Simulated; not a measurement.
# Fe(100) + 1 ML O (top) / vacuum / Fe(100): current against voltage, part 2 of 3

Aim: the current through Fe(100) + 1 ML O (top) / vacuum / Fe(100) against voltage, with the density solved under bias.

unnamed code; plane-wave DFT, PBE, PAW files, collinear spin; relaxation of a short slab with its outermost layers held (the session's first sound run).

So far. Step 2 (Relaxation of a short slab): The largest force component on a free atom ends at 0.0034 eV/Å, under the tolerance of 0.03, after 7 steps.

### Step 3. Current against voltage

Bulk layers are now laid under and over the relaxed middle, so that the leads repeat exactly. The density is solved on a 7×7 mesh with one point along the slab's normal, since vacuum closes the cell; the transmission takes a finer 14×14 mesh, because tunnelling weighs small parts of the zone. The current is taken at 300 K, and the energy step of 0.036 eV resolves that Fermi function; the density is filled with the wider smearing of 0.1 eV, which the coarser mesh needs. The outer part of each lead acts as a reservoir. Both signs of the bias are run because the two electrodes differ.

This step: plane-wave DFT, PBE, PAW files, collinear spin; density and current solved under bias between two reservoirs (Landauer), middle relaxed in a short slab, bulk layers laid on.

System of this step: Fe(100) + 1 ML O (top) / vacuum / Fe(100). The cell holds 32 atoms: 31 Fe and 1 O. Cell: a = 2.866 Å, b = 2.866 Å, c = 61.996 Å, α = 90.0°, β = 90.0°, γ = 90.0°. It derives from Fe. Regions: left lead, 17 atoms (16 Fe and 1 O); right lead, 15 atoms (15 Fe). Vacuum lies along c.

input.yaml

```yaml
crystal:
  lattice:
    - [2.8665, 0.0, 0.0]
    - [0.0, 2.8665, 0.0]
    - [0.0, 0.0, 61.996386055]
  atoms:
    - { symbol: Fe, position: [0.5, 0.5, 0.1129098073], spin: 3.0 }
    - { symbol: Fe, position: [0.0, 0.0, 0.1360280903], spin: 3.0 }
    - { symbol: Fe, position: [0.5, 0.5, 0.1591463733], spin: 3.0 }
    - { symbol: Fe, position: [0.0, 0.0, 0.1822646564], spin: 3.0 }
    - { symbol: Fe, position: [0.5, 0.5, 0.2053829394], spin: 3.0 }
    - { symbol: Fe, position: [0.0, 0.0, 0.2285012224], spin: 3.0 }
    - { symbol: Fe, position: [0.5, 0.5, 0.2516195055], spin: 3.0 }
    - { symbol: Fe, position: [0.0, 0.0, 0.2747377885], spin: 3.0 }
    - { symbol: Fe, position: [0.5, 0.5, 0.2978560715], spin: 3.0 }
    - { symbol: Fe, position: [0.0, 0.0, 0.3209743546], spin: 3.0 }
    - { symbol: Fe, position: [0.5, 0.5, 0.3440926376], spin: 3.0 }
    - { symbol: Fe, position: [0.0, 0.0, 0.3672109206], spin: 3.0 }
    - { symbol: Fe, position: [0.5, 0.5, 0.3903292037], spin: 3.0 }
    - { symbol: Fe, position: [0.0, 0.0, 0.4134474867], spin: 3.0 }
    - { symbol: Fe, position: [0.5, 0.5, 0.4369647681], spin: 3.0 }
    - { symbol: Fe, position: [0.0, 0.0, 0.45838107], spin: 3.0 }
    - { symbol: O, position: [0.0, 0.0, 0.4837716875] }
    - { symbol: Fe, position: [0.0, 0.0, 0.5644088609], spin: 3.0 }
    - { symbol: Fe, position: [0.5, 0.5, 0.5865525133], spin: 3.0 }
    - { symbol: Fe, position: [0.0, 0.0, 0.6096707963], spin: 3.0 }
    - { symbol: Fe, position: [0.5, 0.5, 0.6327890794], spin: 3.0 }
    - { symbol: Fe, position: [0.0, 0.0, 0.6559073624], spin: 3.0 }
    - { symbol: Fe, position: [0.5, 0.5, 0.6790256454], spin: 3.0 }
    - { symbol: Fe, position: [0.0, 0.0, 0.7021439285], spin: 3.0 }
    - { symbol: Fe, position: [0.5, 0.5, 0.7252622115], spin: 3.0 }
    - { symbol: Fe, position: [0.0, 0.0, 0.7483804945], spin: 3.0 }
    - { symbol: Fe, position: [0.5, 0.5, 0.7714987776], spin: 3.0 }
    - { symbol: Fe, position: [0.0, 0.0, 0.7946170606], spin: 3.0 }
    - { symbol: Fe, position: [0.5, 0.5, 0.8177353436], spin: 3.0 }
    - { symbol: Fe, position: [0.0, 0.0, 0.8408536267], spin: 3.0 }
    - { symbol: Fe, position: [0.5, 0.5, 0.8639719097], spin: 3.0 }
    - { symbol: Fe, position: [0.0, 0.0, 0.8870901927], spin: 3.0 }
magnetization:
  spin_polarized: true
kpoints:
  mp_grid: { grid: [7, 7, 1] }
hamiltonian:
  xc: pbe
scf:
  occupations: { method: fermi_dirac, width: 0.1 }
  max_iter: 80
output:
  current_voltage:
    leads: [[5, 7], [25, 27]]
    bias: [0.5, -0.5, 1.0, -1.0]
    kmesh: [14, 14]
    de: 0.036
    electrode_ends: [16, 17]
  write_potential: true
  write_density: true
  volumetric_format: npy
  elf: true
```

Command:

```sh
$ dft run input.yaml --threads 4 --pin off --max-ram 15360MiB --backend cpu --events-out ev --progress --plain --runs-dir out
```

Numbers of over 12 decimals in the logs are rounded to 6 here.

What it wrote:

```text
[...]
Crystal: 32 atoms, lattice volume = 509.413 Å³
Basis set: ecut = 420 eV, 9955 PW (Γ)
Bands: 357, of which v1, the nominal top of the filled ones, is band 251 counted from 1 (250 counted from 0)
Symmetry: 8 space group operations
[...]
k-points: 10 of 49
[...]
Starting moments: Σ|m| = 93 μB on 31 of 32 sites
[...]
SCF iter   1: F=—  HF=-139459.437297 eV  |F-HF|=—  |Δ(HF+E_count)|=         —  Δρ=9.29e-2 (↑9.29e-2 ↓5.37e-2)  dr2=1.15e2  dr2_m=1.45e1  M=71.651 μB ∫|m|=72.826 μB  β_m=0.30  ethr=3.10e-3  ⟨swp⟩=6.5  Hψ=28398  notcnv=0  defer=499
[...]
SCF iter  18: F=-139456.569728 eV  HF=-139456.569728 eV  |F-HF|=5.61e-8  |Δ(HF+E_count)|=   4.31e-9  Δρ=1.51e-6 (↑1.51e-6 ↓1.00e-6)  dr2=5.92e-8  dr2_m=3.27e-9  M=71.742 μB ∫|m|=75.414 μB  ethr=7.78e-12  ⟨swp⟩=12.3  Hψ=39751  notcnv=0
SCF 1 converged in 18 iterations: F = -139456.569728 eV  dr2 = 5.92e-8
[...]
bias +0 V, iteration  1: dr2 2.76e-1 eV, mean Fermi level 11.7716 eV
bias +0 V, iteration  2: dr2 1.38e-1 eV, mean Fermi level 11.7735 eV
bias +0 V, iteration  3: dr2 3.70e-3 eV, mean Fermi level 11.7719 eV
bias +0 V, iteration  4: dr2 9.41e-4 eV, mean Fermi level 11.7750 eV
bias +0 V, iteration  5: dr2 1.10e-3 eV, mean Fermi level 11.7730 eV
bias +0 V, iteration  6: dr2 3.07e-4 eV, mean Fermi level 11.7747 eV
bias +0 V, iteration  7: dr2 3.83e-4 eV, mean Fermi level 11.7736 eV
bias +0 V, iteration  8: dr2 1.06e-4 eV, mean Fermi level 11.7743 eV
bias +0 V, iteration  9: dr2 1.01e-4 eV, mean Fermi level 11.7740 eV
bias +0 V, iteration 10: dr2 5.75e-5 eV, mean Fermi level 11.7745 eV
bias +0 V, iteration 11: dr2 4.74e-6 eV, mean Fermi level 11.7743 eV
bias +0 V, iteration 12: dr2 1.72e-6 eV, mean Fermi level 11.7743 eV
bias +0 V, iteration 13: dr2 5.49e-7 eV, mean Fermi level 11.7743 eV
bias +0 V, iteration 14: dr2 3.64e-7 eV, mean Fermi level 11.7744 eV
bias +0 V, iteration 15: dr2 2.74e-7 eV, mean Fermi level 11.7744 eV
bias +0 V, iteration 16: dr2 1.26e-7 eV, mean Fermi level 11.7744 eV
bias +0 V, iteration 17: dr2 1.15e-7 eV, mean Fermi level 11.7744 eV
bias +0 V, iteration 18: dr2 8.47e-9 eV, mean Fermi level 11.7744 eV
bias +0.5 V, iteration  1: dr2 1.36e3 eV, mean Fermi level 11.7848 eV
bias +0.5 V, iteration  2: dr2 3.43e2 eV, mean Fermi level 11.7595 eV
bias +0.5 V, iteration  3: dr2 9.70e0 eV, mean Fermi level 11.7570 eV
bias +0.5 V, iteration  4: dr2 4.20e0 eV, mean Fermi level 11.7777 eV
bias +0.5 V, iteration  5: dr2 5.35e0 eV, mean Fermi level 11.7425 eV
bias +0.5 V, iteration  6: dr2 5.33e-1 eV, mean Fermi level 11.7746 eV
bias +0.5 V, iteration  7: dr2 9.33e-2 eV, mean Fermi level 11.7558 eV
bias +0.5 V, iteration  8: dr2 1.79e-1 eV, mean Fermi level 11.7620 eV
bias +0.5 V, iteration  9: dr2 1.62e-2 eV, mean Fermi level 11.7636 eV
bias +0.5 V, iteration 10: dr2 6.14e-3 eV, mean Fermi level 11.7660 eV
bias +0.5 V, iteration 11: dr2 4.96e-3 eV, mean Fermi level 11.7661 eV
bias +0.5 V, iteration 12: dr2 1.25e-3 eV, mean Fermi level 11.7665 eV
bias +0.5 V, iteration 13: dr2 1.83e-4 eV, mean Fermi level 11.7661 eV
bias +0.5 V, iteration 14: dr2 6.08e-5 eV, mean Fermi level 11.7663 eV
bias +0.5 V, iteration 15: dr2 4.88e-5 eV, mean Fermi level 11.7662 eV
bias +0.5 V, iteration 16: dr2 6.08e-5 eV, mean Fermi level 11.7660 eV
bias +0.5 V, iteration 17: dr2 1.36e-5 eV, mean Fermi level 11.7663 eV
bias +0.5 V, iteration 18: dr2 6.19e-6 eV, mean Fermi level 11.7661 eV
bias +0.5 V, iteration 19: dr2 1.80e-6 eV, mean Fermi level 11.7662 eV
bias +0.5 V, iteration 20: dr2 2.04e-6 eV, mean Fermi level 11.7662 eV
bias +0.5 V, iteration 21: dr2 2.17e-6 eV, mean Fermi level 11.7662 eV
bias +0.5 V, iteration 22: dr2 8.77e-7 eV, mean Fermi level 11.7662 eV
[...]
bias -1 V, iteration  1: dr2 1.59e-3 eV, mean Fermi level 11.7914 eV
bias -1 V, iteration  2: dr2 5.23e-4 eV, mean Fermi level 11.7909 eV
bias -1 V, iteration  3: dr2 1.42e-4 eV, mean Fermi level 11.7906 eV
bias -1 V, iteration  4: dr2 1.11e-4 eV, mean Fermi level 11.7908 eV
bias -1 V, iteration  5: dr2 4.90e-5 eV, mean Fermi level 11.7906 eV
bias -1 V, iteration  6: dr2 1.29e-5 eV, mean Fermi level 11.7908 eV
bias -1 V, iteration  7: dr2 4.53e-6 eV, mean Fermi level 11.7907 eV
bias -1 V, iteration  8: dr2 3.51e-6 eV, mean Fermi level 11.7908 eV
bias -1 V, iteration  9: dr2 1.99e-6 eV, mean Fermi level 11.7907 eV
bias -1 V, iteration 10: dr2 6.68e-7 eV, mean Fermi level 11.7907 eV
bias -1 V, iteration 11: dr2 2.39e-7 eV, mean Fermi level 11.7907 eV
bias -1 V, iteration 12: dr2 6.69e-8 eV, mean Fermi level 11.7907 eV
transmission: 246 of 2448 steps passed
transmission: 490 of 2448 steps passed
[...]
transmission: 2592 of 2592 steps passed
[...]
SCF converged after 18 iterations
Magnetization: 71.7425 μB (286.8712 up, 215.1288 down)
Absolute magnetization: 75.4210 μB (∫|ρ↑−ρ↓|, with the PAW one-centre terms)
[...]
Per-site moments (μB) at R_I (Å): [(2.984995, 1.024016), (2.418396, 1.024016), (2.414660, 1.024016), (2.295554, 1.024016), (2.296898, 1.024016), (2.278488, 1.024016), (2.278717, 1.024016), (2.276988, 1.024016), (2.273775, 1.024016), (2.284465, 1.024016), (2.279507, 1.024016), (2.320049, 1.024016), (2.328546, 1.024016), (2.371367, 1.024016), (2.058881, 0.999518), (1.092945, 0.649327), (0.046134, 0.649327), (2.971804,  [...]
Free energy (F): -139456.569728 eV
[...]
Internal energy: -139455.488845 eV  (E = F + TS)
E sigma→0 (E₀):  -139456.029286 eV
Entropy (-TS):   -1.080882 eV (-33.778 meV/atom)
Fermi energy:    11.767690 eV
[...]
--- Band table (eV; the first three rows and the last of 20) ---
  k-point 0 ↑: bands = [... 247 lower, 10.6452, 10.6452, 10.6484, 10.6492, 10.6567, 10.6567, 10.6789, 10.6959, ... 102 higher]
  k-point 1 ↑: bands = [... 247 lower, 10.5129, 10.5261, 10.5283, 10.5296, 10.6685, 10.6815, 10.7071, 10.7131, ... 102 higher]
  k-point 2 ↑: bands = [... 247 lower, 10.5334, 10.5440, 10.5475, 10.5491, 10.6153, 10.6231, 10.6245, 10.6258, ... 102 higher]
  k-point 9 ↓: bands = [... 247 lower, 13.6042, 13.6260, 13.6900, 13.6967, 13.7007, 13.7023, 13.7025, 13.7122, ... 102 higher]
--- Current–voltage curve ---
  leads      : [5, 7] from 7.00 to 25.63 and [25, 27] from 36.36 to 55.00 Å, reservoirs outside 18.86 and 43.14
  electrodes : end at 29.99 and 34.99 Å
  density    : 380 bands, filled at a thermal energy of 1.000e-1 eV; current at 300 K
  bias (V)   current (A)   every other point   every other energy   edges, levels   drop (V)   electrons moved   misfit (meV)   iterations
        +0      0.0000e0            0.0000e0             0.0000e0        0.0000e0     +0.000            0.00e0           44.5   18
      +0.5     8.2952e-8           7.5650e-8            8.3627e-8       7.0130e-9     +0.499           7.13e-3           44.8   23
      -0.5    -1.1698e-7          -1.2765e-7           -1.1709e-7       5.5101e-8     -0.499          -7.15e-3           45.1   13
        +1     1.2615e-7           1.1677e-7            1.2765e-7       1.1077e-8     +0.999           1.42e-2           44.8   11
        -1    -1.4761e-7          -1.3008e-7           -1.4615e-7       4.7689e-8     -0.998          -1.43e-2           45.5   12
  At 0 V the conductance is 2.8152e-7 S, 3.4261e12 S/m².
```

The job ended after 74 min (4 threads of Arm Neoverse V2, shared host; peak memory 6.7 GiB).

The column dr2 measures how far the density is from self-consistency, as an energy; F and HF (Harris–Foulkes) agree once it is small.

Numbers from this step:

* free energy: -139456.5697 eV
* energy at zero smearing: -139456.0293 eV
* Fermi energy: 11.77 eV
* magnetization: 71.74 μB
* absolute magnetization: 75.42 μB
* conductance at 0 V: 3.43e12 S/m²
* conductance at 0 V per cell: 0.003633 G₀
* current at 0.5 V: 8.30e-8 A
* voltage drop at 0.5 V: 0.4994 V
* current at -0.5 V: -1.17e-7 A
* voltage drop at -0.5 V: -0.4991 V
* current at 1 V: 1.26e-7 A
* voltage drop at 1 V: 0.9987 V
* current at -1 V: -1.48e-7 A
* voltage drop at -1 V: -0.9982 V
* cell area: 8.217 Å²

Cell area 8.217 Å². Table of current through one cell by bias:

```csv
bias (V),I (nA),current ampere up (nA),current_ampere down (nA)
-1.000,-148,-121,-26.5
-0.500,-117,-113,-3.72
0.000,0,0,0
0.500,83.0,76.6,6.36
1.000,126,112,14.2
```

Curves for up to five of the biases; the window between the two Fermi levels is ±V/2. Table of transmission per spin, zone mean, spin up by energy, zero at the mean Fermi level; read off at these points:

```
energy (eV)      0 V    0.5 V   -0.5 V      1 V     -1 V
     -0.792        -        -        -   2.8e-4   8.7e-4
     -0.720        -        -        -   4.8e-4  0.00282
     -0.648        -        -        -   5.1e-4  0.00374
     -0.540        -   4.7e-4  0.00135   4.9e-4  0.00264
     -0.468        -   4.6e-4  0.00211   6.3e-4  0.00791
     -0.396        -   5.8e-4  0.00343   6.9e-4  0.00303
     -0.324        -   7.0e-4  0.00517   6.7e-4  0.00770
     -0.252  0.00252   6.8e-4  0.00412   5.3e-4  0.00307
     -0.144  0.00468   8.5e-4  0.00504   6.5e-4  0.00317
     -0.072  0.00642  0.00179   0.0147   9.6e-4  0.00157
      0.000  0.00545  0.00353  0.00490   9.3e-4  0.00150
      0.036  0.00782  0.00432  0.00529   9.7e-4  0.00149
      0.072  0.00503  0.00550  0.00422  0.00105  0.00293
      0.108   0.0193  0.00487  0.00367  0.00123  0.00215
      0.144  0.00793  0.00759  0.00250  0.00194  0.00186
      0.180   0.0139  0.00847  0.00260  0.00251  0.00172
      0.252   0.0134  0.00722  0.00257  0.00455  0.00171
      0.324        -  0.00633  0.00243  0.00694  0.00177
      0.396        -   0.0140  0.00229  0.00909  0.00177
      0.468        -  0.00845  0.00255  0.00869  0.00183
      0.540        -   0.0131  0.00243  0.00959  0.00190
      0.648        -        -        -   0.0208  0.00190
      0.720        -        -        -  0.00995  0.00219
      0.792        -        -        -   0.0160  0.00219
```

Curves for up to five of the biases; the window between the two Fermi levels is ±V/2. The transmission per spin, zone mean, spin down by energy, zero at the mean Fermi level; read off at these points:

```csv
energy (eV),0 V,0.5 V,-0.5 V,1 V,-1 V
-0.792,-,-,-,2.7e-4,7.3e-5
-0.720,-,-,-,1.8e-4,5.8e-5
-0.648,-,-,-,1.2e-4,4.0e-5
-0.540,-,2.0e-4,1.6e-4,1.1e-4,9.0e-5
-0.468,-,1.1e-4,2.0e-4,8.9e-5,1.2e-4
-0.396,-,1.0e-4,2.1e-4,2.7e-4,2.1e-4
-0.324,-,1.1e-4,1.7e-4,6.9e-4,2.4e-4
-0.252,6.1e-5,1.8e-4,2.0e-4,1.4e-4,2.8e-4
-0.144,6.4e-5,2.2e-4,1.7e-4,7.9e-5,4.4e-4
-0.072,6.1e-5,5.9e-4,1.3e-4,7.9e-5,4.7e-4
0.000,2.6e-4,1.4e-4,9.2e-5,1.1e-4,2.3e-4
0.036,0.00265,1.9e-4,1.0e-4,4.0e-5,1.5e-4
0.072,6.4e-4,4.0e-4,9.3e-5,9.6e-5,3.7e-4
0.108,8.8e-4,3.9e-4,8.0e-5,1.3e-4,2.9e-4
0.144,5.2e-4,2.2e-4,7.7e-5,1.4e-4,0.00100
0.252,2.4e-4,4.3e-4,2.1e-4,2.5e-4,3.4e-4
0.324,-,3.6e-4,0.00114,4.7e-4,2.8e-4
0.396,-,5.0e-4,7.6e-4,6.4e-4,7.5e-4
0.468,-,0.00150,2.0e-4,1.0e-3,0.00181
0.540,-,0.00125,4.9e-4,0.00163,0.0182
0.648,-,-,-,0.00303,0.00659
0.720,-,-,-,0.00307,0.00104
0.792,-,-,-,9.4e-4,0.00101
```

(Continued in part 3 of 3.)

[Logs are printed without paths, hosts, clocks, repeated set-up lines and the standing remarks that a program may print on its own settings, such as how far it seeks lower states.]

[Hosts, paths, dates, database ids (printed as entryN), source tags and the programs' standing remarks are cut or masked in the printed files.]
